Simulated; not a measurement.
# Current across vacuum gaps: Ag(100) / 4.0 Å vacuum / Ag(100) and others, part 2 of 2

Aim: how fast does the conductance fall with the vacuum gap, starting from Ag(100) / 4.0 Å vacuum / Ag(100)?

unnamed code; plane-wave DFT, PBE, PAW files; density and current solved under bias between two reservoirs (Landauer), atoms on ideal sites.

So far. Step 2 (Gap of 4.0 Å): I/V at 0.4 V is 0.2929 G0 per cell.

### 3. The sweep at 5.5 Å, gap 5.5 A, plane to plane

The electrodes are moved to 5.5 Å; the physical settings stay.

The cell differs from the one that the last finished run ended in (c 62.948 → 64.448 Å).

File input.yaml:

```yaml
crystal:
  lattice:
    - [2.8893797293, 0.0, 0.0]
    - [0.0, 2.8893797293, 0.0]
    - [0.0, 0.0, 64.4482]
  atoms:
    - { symbol: Ag, position: [0.0, 0.0, 0.1086143601] }
    - { symbol: Ag, position: [0.5, 0.5, 0.1403157885] }
    - { symbol: Ag, position: [0.0, 0.0, 0.1720172169] }
    - { symbol: Ag, position: [0.5, 0.5, 0.2037186454] }
    - { symbol: Ag, position: [0.0, 0.0, 0.2354200738] }
    - { symbol: Ag, position: [0.5, 0.5, 0.2671215022] }
    - { symbol: Ag, position: [0.0, 0.0, 0.2988229307] }
    - { symbol: Ag, position: [0.5, 0.5, 0.3305243591] }
    - { symbol: Ag, position: [0.0, 0.0, 0.3622257875] }
    - { symbol: Ag, position: [0.5, 0.5, 0.393927216] }
    - { symbol: Ag, position: [0.0, 0.0, 0.4256286444] }
    - { symbol: Ag, position: [0.5, 0.5, 0.4573300728] }
    - { symbol: Ag, position: [0.5, 0.5, 0.5426699272] }
    - { symbol: Ag, position: [0.0, 0.0, 0.5743713556] }
    - { symbol: Ag, position: [0.5, 0.5, 0.606072784] }
    - { symbol: Ag, position: [0.0, 0.0, 0.6377742125] }
    - { symbol: Ag, position: [0.5, 0.5, 0.6694756409] }
    - { symbol: Ag, position: [0.0, 0.0, 0.7011770693] }
    - { symbol: Ag, position: [0.5, 0.5, 0.7328784978] }
    - { symbol: Ag, position: [0.0, 0.0, 0.7645799262] }
    - { symbol: Ag, position: [0.5, 0.5, 0.7962813546] }
    - { symbol: Ag, position: [0.0, 0.0, 0.8279827831] }
    - { symbol: Ag, position: [0.5, 0.5, 0.8596842115] }
    - { symbol: Ag, position: [0.0, 0.0, 0.8913856399] }
kpoints:
  mp_grid: { grid: [7, 7, 1] }
hamiltonian:
  xc: pbe
scf:
  occupations: { method: fermi_dirac, width: 0.1 }
  max_iter: 80
output:
  current_voltage:
    leads: [[5, 7], [17, 19]]
    bias: [0.4, 0.8]
    kmesh: [14, 14]
    de: 0.036
    electrode_ends: [11, 12]
  write_potential: true
  write_density: true
  volumetric_format: npy
```

Command:

```bash
> dft run input.yaml --threads 4 --pin off --max-ram 15360MiB --backend cpu --events-out ev --progress --plain --runs-dir out
```

Numbers of over 12 decimals in the logs are rounded to 6 here.

Log:

```text
[...]
Crystal: 24 atoms, lattice volume = 538.047 Å³
Basis set: ecut = 420 eV, 10467 PW (Γ)
Bands: 274, of which v1, the nominal top of the filled ones, is band 228 counted from 1 (227 counted from 0)
Symmetry: 16 space group operations
[...]
k-points: 10 of 49
[...]
SCF iter   1: F=—  HF=-182171.860750 eV  |F-HF|=—  |Δ(HF+E_count)|=         —  Δρ=2.05e-3  dr2=1.93e0  ethr=1.77e-3  ⟨swp⟩=5.4  Hψ=8961  notcnv=0  defer=177
[...]
SCF iter   8: F=-182171.798943 eV  HF=-182171.798943 eV  |F-HF|=2.00e-8  |Δ(HF+E_count)|=   1.58e-8  Δρ=1.70e-6  dr2=3.71e-8  ethr=2.19e-11  ⟨swp⟩=12.3  Hψ=11913  notcnv=0
SCF 1 converged in 8 iterations: F = -182171.798943 eV  dr2 = 3.71e-8
[...]
bias +0 V, iteration  1: dr2 5.38e-2 eV, mean Fermi level 12.2180 eV
bias +0 V, iteration  2: dr2 6.86e-3 eV, mean Fermi level 12.2131 eV
bias +0 V, iteration  3: dr2 4.64e-4 eV, mean Fermi level 12.2150 eV
bias +0 V, iteration  4: dr2 4.82e-5 eV, mean Fermi level 12.2157 eV
bias +0 V, iteration  5: dr2 2.24e-6 eV, mean Fermi level 12.2160 eV
bias +0 V, iteration  6: dr2 2.42e-7 eV, mean Fermi level 12.2162 eV
bias +0 V, iteration  7: dr2 2.64e-8 eV, mean Fermi level 12.2162 eV
bias +0.4 V, iteration  1: dr2 1.98e1 eV, mean Fermi level 12.2279 eV
bias +0.4 V, iteration  2: dr2 4.19e0 eV, mean Fermi level 12.2167 eV
bias +0.4 V, iteration  3: dr2 3.55e-3 eV, mean Fermi level 12.2164 eV
bias +0.4 V, iteration  4: dr2 8.69e-4 eV, mean Fermi level 12.2157 eV
bias +0.4 V, iteration  5: dr2 1.76e-5 eV, mean Fermi level 12.2158 eV
bias +0.4 V, iteration  6: dr2 3.14e-6 eV, mean Fermi level 12.2159 eV
bias +0.4 V, iteration  7: dr2 1.02e-7 eV, mean Fermi level 12.2159 eV
bias +0.4 V, iteration  8: dr2 1.45e-8 eV, mean Fermi level 12.2159 eV
bias +0.8 V, iteration  1: dr2 5.32e-5 eV, mean Fermi level 12.2153 eV
bias +0.8 V, iteration  2: dr2 7.46e-6 eV, mean Fermi level 12.2152 eV
bias +0.8 V, iteration  3: dr2 2.41e-7 eV, mean Fermi level 12.2152 eV
bias +0.8 V, iteration  4: dr2 2.30e-7 eV, mean Fermi level 12.2152 eV
bias +0.8 V, iteration  5: dr2 3.52e-9 eV, mean Fermi level 12.2152 eV
transmission: 130 of 1224 steps passed
transmission: 250 of 1224 steps passed
[...]
transmission: 1224 of 1224 steps passed
[...]
SCF converged after 8 iterations
Free energy (F): -182171.798943 eV
[...]
Internal energy: -182171.617107 eV  (E = F + TS)
E sigma→0 (E₀):  -182171.708025 eV
Entropy (-TS):   -0.181836 eV (-7.576 meV/atom)
Fermi energy:    12.204591 eV
[...]
--- Band table (eV; the first three rows and the last of 10) ---
  k-point 0: bands = [... 224 lower, 9.3573, 9.3573, 9.4110, 9.4110, 9.4111, 9.4111, 9.5160, 9.5505, ... 42 higher]
  k-point 1: bands = [... 224 lower, 9.3732, 9.3733, 9.3760, 9.3761, 9.5820, 9.6094, 10.3344, 10.3764, ... 42 higher]
  k-point 2: bands = [... 224 lower, 9.3029, 9.3030, 9.8021, 9.8211, 10.6365, 10.6658, 11.5790, 11.6259, ... 42 higher]
  k-point 9: bands = [... 224 lower, 14.4516, 14.4520, 14.8704, 14.8722, 15.0637, 15.0754, 15.4675, 15.4716, ... 42 higher]
--- Current–voltage curve ---
[...]
electrodes : end at 29.47 and 34.97 Å
  density    : 288 bands, filled at a thermal energy of 1.000e-1 eV; current at 300 K
[...]
At 0 V the conductance is 2.2299e-6 S, 2.6710e13 S/m².
```

Run time: 6.9 min. Hardware: 4 threads of Arm Neoverse V1, shared host; peak memory 4.2 GiB; 26 min of CPU time.

Numbers from this step:

```yaml
free_energy: -182171.7989 eV
energy_at_zero_smearing: -182171.7080 eV
fermi_energy: 12.20 eV
conductance_at_0_v: 2.67e13 S/m²
conductance_at_0_v_per_cell: 0.02878 G₀
current_at_0p4_v: 8.95e-7 A
voltage_drop_at_0p4_v: 0.3887 V
current_at_0p8_v: 1.83e-6 A
voltage_drop_at_0p8_v: 0.7770 V
i_v_at_the_lowest_positive_bias_per_cell: 0.02889 G₀
```

Cell area 8.349 Å². Current through one cell, I against bias:

| bias (V) | current through one cell, I (μA) |
| --- | --- |
| 0.000 | 0 |
| 0.400 | 0.895 |
| 0.800 | 1.83 |

Curves for up to five of the biases; the window between the two Fermi levels is ±V/2. Transmission per spin, zone mean against energy, zero at the mean Fermi level; read off at these points:

| energy (eV) | 0 V | 0.4 V | 0.8 V |
| --- | --- | --- | --- |
| -0.684 | - | - | 0.0150 |
| -0.612 | - | - | 0.0161 |
| -0.540 | - | - | 0.0172 |
| -0.504 | - | - | 0.0178 |
| -0.432 | - | 0.0187 | 0.0190 |
| -0.360 | - | 0.0204 | 0.0204 |
| -0.288 | 0.0218 | 0.0218 | 0.0218 |
| -0.216 | 0.0233 | 0.0233 | 0.0233 |
| -0.180 | 0.0242 | 0.0242 | 0.0240 |
| -0.108 | 0.0259 | 0.0258 | 0.0258 |
| -0.036 | 0.0277 | 0.0278 | 0.0277 |
| 0.000 | 0.0287 | 0.0286 | 0.0287 |
| 0.036 | 0.0298 | 0.0297 | 0.0297 |
| 0.108 | 0.0320 | 0.0318 | 0.0319 |
| 0.180 | 0.0339 | 0.0342 | 0.0342 |
| 0.216 | 0.0352 | 0.0354 | 0.0355 |
| 0.288 | 0.0379 | 0.0378 | 0.0381 |
| 0.360 | - | 0.0404 | 0.0409 |
| 0.432 | - | 0.0437 | 0.0440 |
| 0.504 | - | - | 0.0472 |
| 0.540 | - | - | 0.0488 |
| 0.612 | - | - | 0.0523 |
| 0.684 | - | - | 0.0559 |

Table of open channels of the leads at 0 V, zone mean by energy, zero at the Fermi level:

| energy (eV) | channels left | channels right |
| --- | --- | --- |
| -0.288 | 0.923 | 0.923 |
| -0.252 | 0.923 | 0.923 |
| -0.216 | 0.923 | 0.923 |
| -0.180 | 0.923 | 0.923 |
| -0.144 | 0.883 | 0.883 |
| -0.108 | 0.883 | 0.883 |
| -0.072 | 0.883 | 0.883 |
| -0.036 | 0.923 | 0.923 |
| 0.000 | 0.923 | 0.923 |
| 0.036 | 0.923 | 0.923 |
| 0.072 | 0.923 | 0.923 |
| 0.108 | 0.923 | 0.923 |
| 0.144 | 0.883 | 0.883 |
| 0.180 | 0.883 | 0.883 |
| 0.216 | 0.923 | 0.923 |
| 0.252 | 0.923 | 0.923 |
| 0.288 | 0.923 | 0.923 |

The Hartree potential energy less that at 0 V, planar mean by z:

| z (Å) | 0.4 V (eV) | 0.8 V (eV) |
| --- | --- | --- |
| 0 | 0.00101 | 0.00182 |
| 2 | 0.0748 | 0.151 |
| 4 | 0.148 | 0.297 |
| 6 | 0.199 | 0.399 |
| 8 | 0.199 | 0.398 |
| 10 | 0.199 | 0.398 |
| 12 | 0.198 | 0.397 |
| 14 | 0.197 | 0.396 |
| 16 | 0.197 | 0.394 |
| 18 | 0.194 | 0.389 |
| 20 | 0.195 | 0.390 |
| 22 | 0.194 | 0.388 |
| 24 | 0.194 | 0.388 |
| 26 | 0.194 | 0.387 |
| 28 | 0.192 | 0.384 |
| 30 | 0.196 | 0.392 |
| 32 | 0.0324 | 0.0705 |
| 34 | -0.189 | -0.377 |
| 36 | -0.192 | -0.383 |
| 38 | -0.194 | -0.389 |
| 40 | -0.195 | -0.390 |
| 42 | -0.194 | -0.387 |
| 44 | -0.194 | -0.388 |
| 46 | -0.193 | -0.387 |
| 48 | -0.196 | -0.393 |
| 50 | -0.198 | -0.397 |
| 52 | -0.200 | -0.400 |
| 54 | -0.200 | -0.400 |
| 56 | -0.201 | -0.401 |
| 58 | -0.201 | -0.403 |
| 60 | -0.162 | -0.326 |
| 62 | -0.0893 | -0.181 |
| 64 | -0.0155 | -0.0316 |

I/V at 0.4 V is 0.02889 G0 per cell, against 0.2929 at 4 Å.

By hand for the two widest gaps: β = ln(0.293/0.0289) / (5.5 − 4) Å = 1.54 Å⁻¹, and ħ²β²/8m = 0.9525 eV Å² × β² = 2.27 eV.

### 4. Differences of the sweep at 4.0 Å

This step: plane-wave DFT, PBE, PAW files; density and current solved under bias between two reservoirs (Landauer), differences of the sweep.

The dI/dV by differences stays at 0.293 G0 a cell for bias from 0.2 to 0.6 V.

### 5. Differences of the sweep at 5.5 Å

dI/dV by differences against bias:

| bias (V) | dI/dV by differences (G0 a cell) |
| --- | --- |
| 0.200 | 0.0289 |
| 0.600 | 0.0301 |

### 6. The decay with the gap

This step: plane-wave DFT, PBE, PAW files; density and current solved under bias between two reservoirs (Landauer), atoms on ideal sites; fit of ln against the gap.

Table of conductance at 0 V by gap:

| gap (Å) | conductance at 0 V (S/m²) |
| --- | --- |
| 4.000 | 2.7e14 |
| 5.500 | 2.7e13 |

The current at 0.8 V by gap:

| gap (Å) | current at 0.8 V (μA) |
| --- | --- |
| 4.000 | 18.1 |
| 5.500 | 1.83 |

### 7. Outcome

```yaml
i_v_at_0p4_v_gap_4_a: 0.2929 G0 per cell
i_v_at_0p4_v_gap_5p5_a: 0.02889 G0 per cell
decay_constant_beta_between_the_two_widest_gaps: 1.54 Å⁻¹
apparent_barrier_2beta_2_8m_from_the_widest_gaps: 2.27 eV
```

Between the two widest gaps the current (at 0.4 V) falls by a factor of 4.7 per ångström (β = 1.5 Å⁻¹), an apparent barrier of 2.3 eV. The gaps are counted from plane to plane of nuclei. That is far under a work function; overlap of the surface potentials can't be assumed to explain it, and resonant states of the two faces may carry the current. At 0.8 V the share of the bias that falls between the cuts in the two leads rises from 72 % at 4 Å to 97.1 % at 5.5 Å. On every other k-point the current at 4 Å differs by up to 2.2 % (at 0.8 V), a sign, though no proof, that the mesh serves.

[Logs are printed without paths, hosts, clocks, repeated set-up lines and the standing remarks that a program may print on its own settings, such as how far it seeks lower states.]

[Hosts, paths, dates, database ids (printed as entryN), source tags and the programs' standing remarks are cut or masked in the printed files.]
